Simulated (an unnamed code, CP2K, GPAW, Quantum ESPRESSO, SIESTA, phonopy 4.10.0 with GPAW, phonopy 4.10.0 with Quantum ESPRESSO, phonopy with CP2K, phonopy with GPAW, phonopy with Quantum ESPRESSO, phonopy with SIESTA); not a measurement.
**Ca3Ru (Pm-3m): modes at Γ in several programs**

Aim: the zone-centre modes of Ca3Ru (Pm-3m) from the forces on displaced atoms, in more than one program.

Calculated with Quantum ESPRESSO 7.5; DFT PBE, scalar-relativistic, plane waves, JTH PAW pseudopotentials (first level).

This is a report of a sequence of runs, with most program output left out.

The structure was built from a prototype and need not be the compound's stable phase.

## (1) Starting point

It takes space group Pm-3m (No. 221, cubic). The conventional cell has a = 5.119 Å, b = 5.119 Å, c = 5.119 Å, α = 90.00°, β = 90.00°, γ = 90.00°. Ru has 12 Ca at 3.62 Å nearest. Nearest to Ca lie 8 Ca at 3.62 Å and 4 Ru at 3.62 Å. Farther neighbours are not listed.

Coordinates:

```cif
data_structure
_symmetry_space_group_name_H-M 'P 1'
_symmetry_Int_Tables_number 1
_cell_length_a 5.1187
_cell_length_b 5.1187
_cell_length_c 5.1187
_cell_angle_alpha 90.000
_cell_angle_beta 90.000
_cell_angle_gamma 90.000
_cell_volume 134.11
loop_
_atom_site_label
_atom_site_type_symbol
_atom_site_fract_x
_atom_site_fract_y
_atom_site_fract_z
_atom_site_occupancy
Ru1 Ru 0.00000 0.00000 0.00000 1
Ca2 Ca 0.00000 0.50000 0.50000 1
Ca3 Ca 0.50000 0.00000 0.50000 1
Ca4 Ca 0.50000 0.50000 0.00000 1
```

## (2) A first look

A cheap run with smearing and empty bands tells whether the crystal has a gap, which sets the smearing width and the k meshes later on.

This step: DFT PBE, scalar-relativistic, plane waves, PAW; PAW set soft_1 (unnamed code).

Input file input.yaml:

```yaml
crystal:
  lattice:
    - [5.11865525, 0.0, 0.0]
    - [0.0, 5.11865525, 0.0]
    - [0.0, 0.0, 5.11865525]
  atoms:
    - { symbol: Ru, position: [0.0, 0.0, 0.0] }
    - { symbol: Ca, position: [0.0, 0.5, 0.5] }
    - { symbol: Ca, position: [0.5, 0.0, 0.5] }
    - { symbol: Ca, position: [0.5, 0.5, 0.0] }
kpoints:
  mp_grid: { grid: [4, 4, 4] }
hamiltonian:
  xc: pbe
  pseudopotentials: { kind: paw, paw: { folder: soft_1 } }
scf:
  occupations: { method: gaussian, width: 0.1 }
output:
  forces: true
  stress: true
  eigenvalues: true
```

The run is started by

```sh
dft run input.yaml --threads 4 --pin off --max-ram 9216MiB --backend cpu --events-out ev --progress --plain --runs-dir out
```

The job ended after 1.1 s (4 threads of Arm Neoverse V1, shared host; peak memory 0.38 GiB; 3.8 s of CPU time).

Numbers from this step:

```yaml
pressure: -5.193 GPa
volume_per_atom: 33.53 Å³
gap_on_the_k_mesh: 0 eV
```

No gap opens on this mesh, so smearing is kept; the start stands at -5.2 GPa.

## (3) Relaxing the cell, Quantum ESPRESSO PBE

A level has its own equilibrium cell, which is sought here; levels that aren't relaxed below take the first one's cell. Plane waves with JTH PAW potentials: the basis doesn't move with the atoms and converges with the cutoff.

This step: DFT PBE, scalar-relativistic, plane waves, JTH PAW pseudopotentials (Quantum ESPRESSO 7.5).

Input file relax.py:

```python
import os
import numpy as np
from ase.io import read, write
from ase.calculators.espresso import Espresso, EspressoProfile
from ase.constraints import FixSymmetry
from ase.optimize import BFGS
from ase.filters import FrechetCellFilter

def calculator(label):
    return Espresso(profile=EspressoProfile(command='mpirun -n 4 pw.x -nk 4', pseudo_dir=os.path.abspath('pseudo')), directory=label,
                    pseudopotentials={'Ru': 'Ru.upf', 'Ca': 'Ca.upf'}, kpts=(8, 8, 8),
                    input_data=dict(ecutwfc=54.0, ecutrho=270.0, occupations='smearing', smearing='fd', degauss=0.00735, conv_thr=1e-10,
                                    mixing_beta=0.7, electron_maxstep=200, tprnfor=True, tstress=True))

atoms = read('POSCAR')
atoms.set_constraint(FixSymmetry(atoms, symprec=1e-3))
atoms.calc = calculator('relax')
opt = BFGS(FrechetCellFilter(atoms), trajectory='relax.traj')
if not opt.run(fmax=0.002, steps=80):
    raise RuntimeError('relaxation not converged')
print('cell', atoms.cell.cellpar().round(4), 'volume per atom', round(atoms.get_volume() / len(atoms), 4))
```

Input file POSCAR:

```
Ru Ca
 1.0000000000000000
     5.1186552499999998    0.0000000000000000    0.0000000000000000
     0.0000000000000000    5.1186552499999998    0.0000000000000000
     0.0000000000000000    0.0000000000000000    5.1186552499999998
 Ru  Ca 
   1   3
Direct
  0.0000000000000000  0.0000000000000000  0.0000000000000000
  0.0000000000000000  0.5000000000000000  0.5000000000000000
  0.5000000000000000  0.0000000000000000  0.5000000000000000
  0.5000000000000000  0.5000000000000000  0.0000000000000000
```

The run is started by

```sh
python relax.py
```

The steps of the relaxation:

```csv
step,energy less that of the first step (eV),volume (Å³)
1,0.0000,134.11
2,-0.0483,132.57
3,-0.4707,114.11
4,-0.5149,105.16
5,-0.5179,106.78
6,-0.5179,106.69
```

```csv
"conventional cell, symmetrised",before,after,change
a (Å),5.119,4.743,-7.3 %
b (Å),5.119,4.743,-7.3 %
c (Å),5.119,4.743,-7.3 %
volume (Å³/atom),33.53,26.67,-20.4 %
```

Final coordinates:

```
CELL_PARAMETERS angstrom
4.74292 0.00000 0.00000
0.00000 4.74292 0.00000
0.00000 0.00000 4.74292
ATOMIC_POSITIONS crystal
Ru 0.00000 0.00000 0.00000
Ca 0.00000 0.50000 0.50000
Ca 0.50000 0.00000 0.50000
Ca 0.50000 0.50000 0.00000
```

Worked out from the results:

* volume per atom: 26.67 Å³

The cutoff is raised for this step, since the stress converges more slowly than the forces and a low one would shrink the cell.

## (4) Displaced cells, Quantum ESPRESSO PBE (own cell)

At the zone centre all cells move alike, so single atoms of the unit cell are moved, by 0.02 Å along the few directions that symmetry leaves unlike.

Input file forces.py:

```python
import os
import numpy as np
from ase.io import read, write
from ase.calculators.espresso import Espresso, EspressoProfile
from glob import glob

def calculator(label):
    return Espresso(profile=EspressoProfile(command='mpirun -n 4 pw.x -nk 4', pseudo_dir=os.path.abspath('pseudo')), directory=label,
                    pseudopotentials={'Ru': 'Ru.upf', 'Ca': 'Ca.upf'}, kpts=(8, 8, 8),
                    input_data=dict(ecutwfc=40.0, ecutrho=200.0, occupations='smearing', smearing='fd', degauss=0.00735, conv_thr=1e-10,
                                    mixing_beta=0.7, electron_maxstep=200, tprnfor=True, tstress=False))

forces = []
for name in sorted(glob('POSCAR-*')):
    atoms = read(name, format='vasp')
    atoms.calc = calculator(name.replace('POSCAR', 'disp'))
    forces.append(atoms.get_forces())
    print(name, 'energy', round(atoms.get_potential_energy(), 6), 'eV  largest force', round(float(abs(forces[-1]).max()), 5), 'eV/A', flush=True)
np.save('forces.npy', np.array(forces))
```

Input file POSCAR:

```
Ru Ca
 1.0000000000000000
     4.7429164000000013    0.0000000000000000    0.0000000000000000
     0.0000000000000000    4.7429164000000013    0.0000000000000000
     0.0000000000000000    0.0000000000000000    4.7429164000000013
 Ru  Ca 
   1   3
Direct
  0.0000000000000000  0.0000000000000000  0.0000000000000000
  0.0000000000000000  0.5000000000000000  0.5000000000000000
  0.5000000000000000  0.0000000000000000  0.5000000000000000
  0.5000000000000000  0.5000000000000000  0.0000000000000000
```

Input file displace.py:

```python
import phonopy
from phonopy.interface.calculator import read_crystal_structure, write_supercells_with_displacements

cell, info = read_crystal_structure('POSCAR', interface_mode='vasp')
ph = phonopy.Phonopy(cell, supercell_matrix=[1, 1, 1], primitive_matrix='P')
ph.generate_displacements(distance=0.02)
write_supercells_with_displacements('vasp', ph.supercell, ph.supercells_with_displacements)
ph.save('phonopy_disp.yaml')
print(len(ph.supercells_with_displacements), 'displaced supercells of', len(ph.supercell), 'atoms')
```

The run is started by

```sh
python displace.py
python forces.py
```

The largest force components lie between 0.025 and 0.090 eV/Å. The forces are taken at 40 Ry, well under the cutoff of the relaxation, so they carry a larger basis error.

## (5) From forces to phonons, Quantum ESPRESSO PBE (own cell)

Forces over shifts give the constants, symmetry fills in the rest, and the drift of the forces is removed so that the acoustic modes vanish at Γ.

Input file phonons.py:

```python
import numpy as np
import phonopy

ph = phonopy.load('phonopy_disp.yaml', produce_fc=False, is_nac=False)
f = np.load('forces.npy')
ph.forces = f - f.mean(axis=1, keepdims=True)
ph.produce_force_constants()
ph.symmetrize_force_constants()
ph.run_qpoints([[0, 0, 0]])
print('THz', np.round(ph.qpoints.frequencies[0], 3))
ph.set_irreps([0, 0, 0], degeneracy_tolerance=0.05)
ph.show_irreps()
```

The run is started by

```sh
python phonons.py
```

Numbers from this step:

```
highest optical zone-centre mode (no LO-TO term) : 240.8 cm⁻¹
lowest optical zone-centre mode                  : 51.23 cm⁻¹
```

No LO-TO term; unit eigenvectors of the mass-weighted matrix. The modes at Γ (shares of kinetic energy by element, %):

```csv
mode,frequency (cm⁻¹),symmetry,Ru %,Ca %
1,0.0,T1u,46,54
2,0.0,T1u,46,54
3,0.0,T1u,46,54
4,51.2,T1u,53,47
5,51.2,T1u,53,47
6,51.2,T1u,53,47
7,116.3,T2u,0,100
8,116.3,T2u,0,100
9,116.3,T2u,0,100
10,240.8,T1u,1,99
11,240.8,T1u,1,99
12,240.8,T1u,1,99
```

Displacements in mode 4 (51.2 cm⁻¹), the largest set to 1:
```
Ru1  0.02  1.00  0.24
Ca2 -0.01 -0.96 -0.23
Ca3 -0.02 -0.61 -0.23
Ca4 -0.02 -0.96 -0.15
```

Displacements in mode 8 (116.3 cm⁻¹), the largest set to 1:
```
Ru1  0.00  0.00  0.00
Ca2  0.00 -0.05 -1.00
Ca3  0.04  0.00  1.00
Ca4 -0.04  0.05  0.00
```

The lowest optical mode at Γ lies at 51 cm⁻¹.

## (6) The level's own cell, GPAW PBE

A level has its own equilibrium cell, which is sought here; levels that aren't relaxed below take the first one's cell. Plane waves don't move with the atoms and converge with the cutoff; the PAW setups add fixed atomic parts.

This step: DFT PBE, scalar-relativistic, plane waves, GPAW PAW setups (GPAW 26.7.0).

Input file relax.py:

```python
import os
import numpy as np
from ase.io import read, write
from gpaw import GPAW, PW, FermiDirac
from ase.constraints import FixSymmetry
from ase.optimize import BFGS
from ase.filters import FrechetCellFilter

def calculator(label):
    return GPAW(mode=PW(650), xc='PBE', kpts={'size': (10, 10, 10), 'gamma': True}, occupations=FermiDirac(0.1),
                convergence={'forces': 1e-4, 'density': 1e-7}, maxiter=200, txt=label + '.txt')

atoms = read('POSCAR')
atoms.set_constraint(FixSymmetry(atoms, symprec=1e-3))
atoms.calc = calculator('relax')
opt = BFGS(FrechetCellFilter(atoms), trajectory='relax.traj')
if not opt.run(fmax=0.002, steps=80):
    raise RuntimeError('relaxation not converged')
print('cell', atoms.cell.cellpar().round(4), 'volume per atom', round(atoms.get_volume() / len(atoms), 4))
```

POSCAR is that of step 4.

The run is started by

```sh
mpirun -n 4 gpaw python relax.py
```

Step by step:

```csv
step,energy less that of the first step (eV),volume (Å³)
1,0.0000,106.69
2,-0.0002,106.76
3,-0.0014,107.73
```

```csv
"conventional cell, symmetrised",before,after,change
a (Å),4.743,4.758,+0.3 %
b (Å),4.743,4.758,+0.3 %
c (Å),4.743,4.758,+0.3 %
volume (Å³/atom),26.67,26.93,+1.0 %
```

The relaxed structure:

```cif
data_structure
_symmetry_space_group_name_H-M 'P 1'
_symmetry_Int_Tables_number 1
_cell_length_a 4.7582
_cell_length_b 4.7582
_cell_length_c 4.7582
_cell_angle_alpha 90.000
_cell_angle_beta 90.000
_cell_angle_gamma 90.000
_cell_volume 107.73
loop_
_atom_site_label
_atom_site_type_symbol
_atom_site_fract_x
_atom_site_fract_y
_atom_site_fract_z
_atom_site_occupancy
Ru1 Ru 0.00000 0.00000 0.00000 1
Ca2 Ca 0.00000 0.50000 0.50000 1
Ca3 Ca 0.50000 0.00000 0.50000 1
Ca4 Ca 0.50000 0.50000 0.00000 1
```

Worked out from the results:

```
volume per atom : 26.93 Å³
```

Its volume is 1.0 % above that of the first level. The cutoff is raised for this step, since the stress converges more slowly than the forces and a low one would shrink the cell.

## (7) Forces on displaced atoms, GPAW PBE (own cell)

Input file forces.py:

```python
import os
import numpy as np
from ase.io import read, write
from gpaw import GPAW, PW, FermiDirac
from glob import glob
from ase.parallel import parprint, world

def calculator(label):
    return GPAW(mode=PW(600), xc='PBE', kpts={'size': (10, 10, 10), 'gamma': True}, occupations=FermiDirac(0.1),
                convergence={'forces': 1e-4, 'density': 1e-7}, maxiter=200, txt=label + '.txt')

forces = []
for name in sorted(glob('POSCAR-*')):
    atoms = read(name, format='vasp')
    atoms.calc = calculator(name.replace('POSCAR', 'disp'))
    forces.append(atoms.get_forces())
    parprint(name, 'energy', round(atoms.get_potential_energy(), 6), 'eV  largest force', round(float(abs(forces[-1]).max()), 5), 'eV/A', flush=True)
if world.rank == 0:
    np.save('forces.npy', np.array(forces))
```

Input file POSCAR:

```
Ru Ca
 1.0000000000000000
     4.7582140999999982    0.0000000000000000    0.0000000000000000
     0.0000000000000000    4.7582140999999982    0.0000000000000000
     0.0000000000000000    0.0000000000000000    4.7582140999999982
 Ru  Ca 
   1   3
Direct
  0.0000000000000000  0.0000000000000000  0.0000000000000000
  0.0000000000000000  0.5000000000000000  0.5000000000000000
  0.5000000000000000  0.0000000000000000  0.5000000000000000
  0.5000000000000000  0.5000000000000000  0.0000000000000000
```

displace.py is that of step 4.

The run is started by

```sh
python displace.py
mpirun -n 4 gpaw python forces.py
```

Hardware: 4 MPI ranks.

Worked out from the results:

| Quantity | Value |
| --- | --- |
| net force left over, by displaced cell | 1.00e-5, 3.00e-5 eV/Å |

The largest force components lie between 0.025 and 0.089 eV/Å.

## (8) Force constants by phonopy, GPAW PBE (own cell)

phonons.py is that of step 5.

The run is started by

```sh
python phonons.py
```

Numbers from this step:

- highest optical zone-centre mode (no LO-TO term): 240.1 cm⁻¹
- lowest optical zone-centre mode: 51.62 cm⁻¹

No LO-TO term; unit eigenvectors of the mass-weighted matrix. Modes at Γ, with each element's share of the kinetic energy:

```csv
mode,frequency (cm⁻¹),symmetry,Ru %,Ca %
1,0.0,T1u,46,54
2,0.0,T1u,46,54
3,0.0,T1u,46,54
4,51.6,T1u,53,47
5,51.6,T1u,53,47
6,51.6,T1u,53,47
7,116.2,T2u,0,100
8,116.2,T2u,0,100
9,116.2,T2u,0,100
10,240.1,T1u,1,99
11,240.1,T1u,1,99
12,240.1,T1u,1,99
```

The highest optical mode goes from 240.8 cm⁻¹ in the first level to 240.1 cm⁻¹, in a cell 1.0 % larger.

## (9) The two compared: Quantum ESPRESSO PBE JTH PAW 40 (own cell) and GPAW PBE 600 (own cell)

Modes are matched by rank at each shared wavevector, so modes of unlike symmetry can be paired where their order differs.

Numbers from this step:

* root-mean-square difference: 0.46 cm⁻¹
* largest difference: 0.69 cm⁻¹

Mode numbers are those of the first run; the acoustic modes at Γ are left out. Frequencies side by side, by row:

```csv
q (reciprocal lattice),mode,Quantum ESPRESSO PBE JTH PAW 40 (own cell) (cm⁻¹),GPAW PBE 600 (own cell) (cm⁻¹)
0 0 0,4,51.23,51.62
0 0 0,5,51.23,51.62
0 0 0,6,51.23,51.62
0 0 0,7,116.3,116.2
0 0 0,8,116.3,116.2
0 0 0,9,116.3,116.2
0 0 0,10,240.8,240.1
0 0 0,11,240.8,240.1
0 0 0,12,240.8,240.1
```

The largest difference on the solved modes is 0.69 cm⁻¹, 0.29 % of the first level's highest frequency.

## (10) Relaxing the cell, SIESTA PBE DZP

A level has its own equilibrium cell, which is sought here; levels that aren't relaxed below take the first one's cell. Strictly confined atomic orbitals (DZP) keep the basis small; forces then carry an error of the basis and a ripple from the real-space grid.

This step: DFT PBE, numerical atomic orbitals (DZP), PseudoDojo norm-conserving pseudopotentials converted to PSML (SIESTA 5.4.2).

Input file relax.py:

```python
import os
import numpy as np
from ase.io import read, write
from ase.units import Rydberg
from ase.calculators.siesta import Siesta
from ase.calculators.siesta.parameters import Species
from ase.constraints import FixSymmetry
from ase.optimize import BFGS
from ase.filters import FrechetCellFilter

def calculator(label):
    return Siesta(label='siesta', directory=label, command='mpirun -n 4 siesta < PREFIX.fdf > PREFIX.out', xc='PBE', basis_set='DZP',
                  energy_shift=0.002 * Rydberg, mesh_cutoff=800 * Rydberg, spin='non-polarized', pseudo_path=os.path.abspath('pseudo'), symlink_pseudos=True,
                  species=[Species(symbol=e, basis_set='DZP', pseudopotential=e + '.psml') for e in ['Ru', 'Ca']],
                  fdf_arguments={'kgrid.MonkhorstPack': ['10 0 0 0.0', '0 10 0 0.0', '0 0 10 0.0'], 'SCF.DM.Tolerance': 1e-6, 'MaxSCFIterations': 200, 'SCF.MustConverge': True,
                                 'ElectronicTemperature': '0.1 eV', 'SCF.Mixer.Weight': 0.2, 'SCF.Mixer.History': 8, 'Diag.ParallelOverK': True,
                                 'Grid.CellSampling': ['0.5 0.5 0.0', '0.5 0.0 0.5', '0.0 0.5 0.5']})

atoms = read('POSCAR')
atoms.set_constraint(FixSymmetry(atoms, symprec=1e-3))
atoms.calc = calculator('relax')
opt = BFGS(FrechetCellFilter(atoms), trajectory='relax.traj')
if not opt.run(fmax=0.002, steps=80):
    raise RuntimeError('relaxation not converged')
print('cell', atoms.cell.cellpar().round(4), 'volume per atom', round(atoms.get_volume() / len(atoms), 4))
```

Input file POSCAR:

```
Ru Ca
 1.0000000000000000
     4.7429164000000013    0.0000000000000000    0.0000000000000000
     0.0000000000000000    4.7429164000000013    0.0000000000000000
     0.0000000000000000    0.0000000000000000    4.7429164000000013
 Ru  Ca 
   1   3
Direct
  0.0000000000000000  0.0000000000000000  0.0000000000000000
  0.0000000000000000  0.5000000000000000  0.5000000000000000
  0.5000000000000000  0.0000000000000000  0.5000000000000000
  0.5000000000000000  0.5000000000000000  0.0000000000000000
```

The run is started by

```sh
python relax.py
```

Step by step:

```csv
step,energy less that of the first step (eV),volume (Å³)
1,0.0000,106.69
2,-0.1791,109.11
3,-0.9290,126.77
4,-1.0507,137.07
5,-1.0586,140.34
6,-1.0587,140.85
```

```csv
"conventional cell, symmetrised",before,after,change
a (Å),4.743,5.203,+9.7 %
b (Å),4.743,5.203,+9.7 %
c (Å),4.743,5.203,+9.7 %
volume (Å³/atom),26.67,35.21,+32.0 %
```

Final coordinates:

```
Ru Ca
1.0
     5.20303    0.00000    0.00000
     0.00000    5.20303    0.00000
     0.00000    0.00000    5.20303
Ru Ca
1 3
Direct
  0.00000 0.00000 0.00000
  0.00000 0.50000 0.50000
  0.50000 0.00000 0.50000
  0.50000 0.50000 0.00000
```

Numbers from this step:

```
volume per atom : 35.21 Å³
```

Its volume is 32.0 % above that of the first level, more than one functional should allow: the basis or the potentials of one of the two are at fault.

## (11) Forces on displaced atoms, SIESTA PBE DZP (own cell)

Input file forces.py:

```python
import os
import numpy as np
from ase.io import read, write
from ase.units import Rydberg
from ase.calculators.siesta import Siesta
from ase.calculators.siesta.parameters import Species
from glob import glob

def calculator(label):
    return Siesta(label='siesta', directory=label, command='mpirun -n 4 siesta < PREFIX.fdf > PREFIX.out', xc='PBE', basis_set='DZP',
                  energy_shift=0.002 * Rydberg, mesh_cutoff=800 * Rydberg, spin='non-polarized', pseudo_path=os.path.abspath('pseudo'), symlink_pseudos=True,
                  species=[Species(symbol=e, basis_set='DZP', pseudopotential=e + '.psml') for e in ['Ru', 'Ca']],
                  fdf_arguments={'kgrid.MonkhorstPack': ['10 0 0 0.0', '0 10 0 0.0', '0 0 10 0.0'], 'SCF.DM.Tolerance': 1e-6, 'MaxSCFIterations': 200, 'SCF.MustConverge': True,
                                 'ElectronicTemperature': '0.1 eV', 'SCF.Mixer.Weight': 0.2, 'SCF.Mixer.History': 8, 'Diag.ParallelOverK': True,
                                 'Grid.CellSampling': ['0.5 0.5 0.0', '0.5 0.0 0.5', '0.0 0.5 0.5']})

forces = []
for name in sorted(glob('POSCAR-*')):
    atoms = read(name, format='vasp')
    atoms.calc = calculator(name.replace('POSCAR', 'disp'))
    forces.append(atoms.get_forces())
    print(name, 'energy', round(atoms.get_potential_energy(), 6), 'eV  largest force', round(float(abs(forces[-1]).max()), 5), 'eV/A', flush=True)
np.save('forces.npy', np.array(forces))
```

Input file POSCAR:

```
Ru Ca
 1.0000000000000000
     5.2030318999999992    0.0000000000000000    0.0000000000000000
     0.0000000000000000    5.2030318999999992    0.0000000000000000
     0.0000000000000000    0.0000000000000000    5.2030318999999992
 Ru  Ca 
   1   3
Direct
  0.0000000000000000  0.0000000000000000  0.0000000000000000
  0.0000000000000000  0.5000000000000000  0.5000000000000000
  0.5000000000000000  0.0000000000000000  0.5000000000000000
  0.5000000000000000  0.5000000000000000  0.0000000000000000
```

displace.py is that of step 7.

The run is started by

```sh
python displace.py
python forces.py
```

Numbers from this step:

| Property | Result |
| --- | --- |
| net force left over, by displaced cell | 1.00e-5, 1.00e-5 eV/Å |

The largest force components lie between 0.017 and 0.077 eV/Å.

(Part 1 of 2 ends here.)

[Host names and launcher messages were left out of these logs when they were recorded.]

[Logs are printed without paths, hosts, clocks, repeated set-up lines and the standing remarks that a program may print on its own settings, such as how far it seeks lower states.]

[Hosts, paths, dates, database ids (printed as entryN), source tags and the programs' standing remarks are cut or masked in the printed files.]
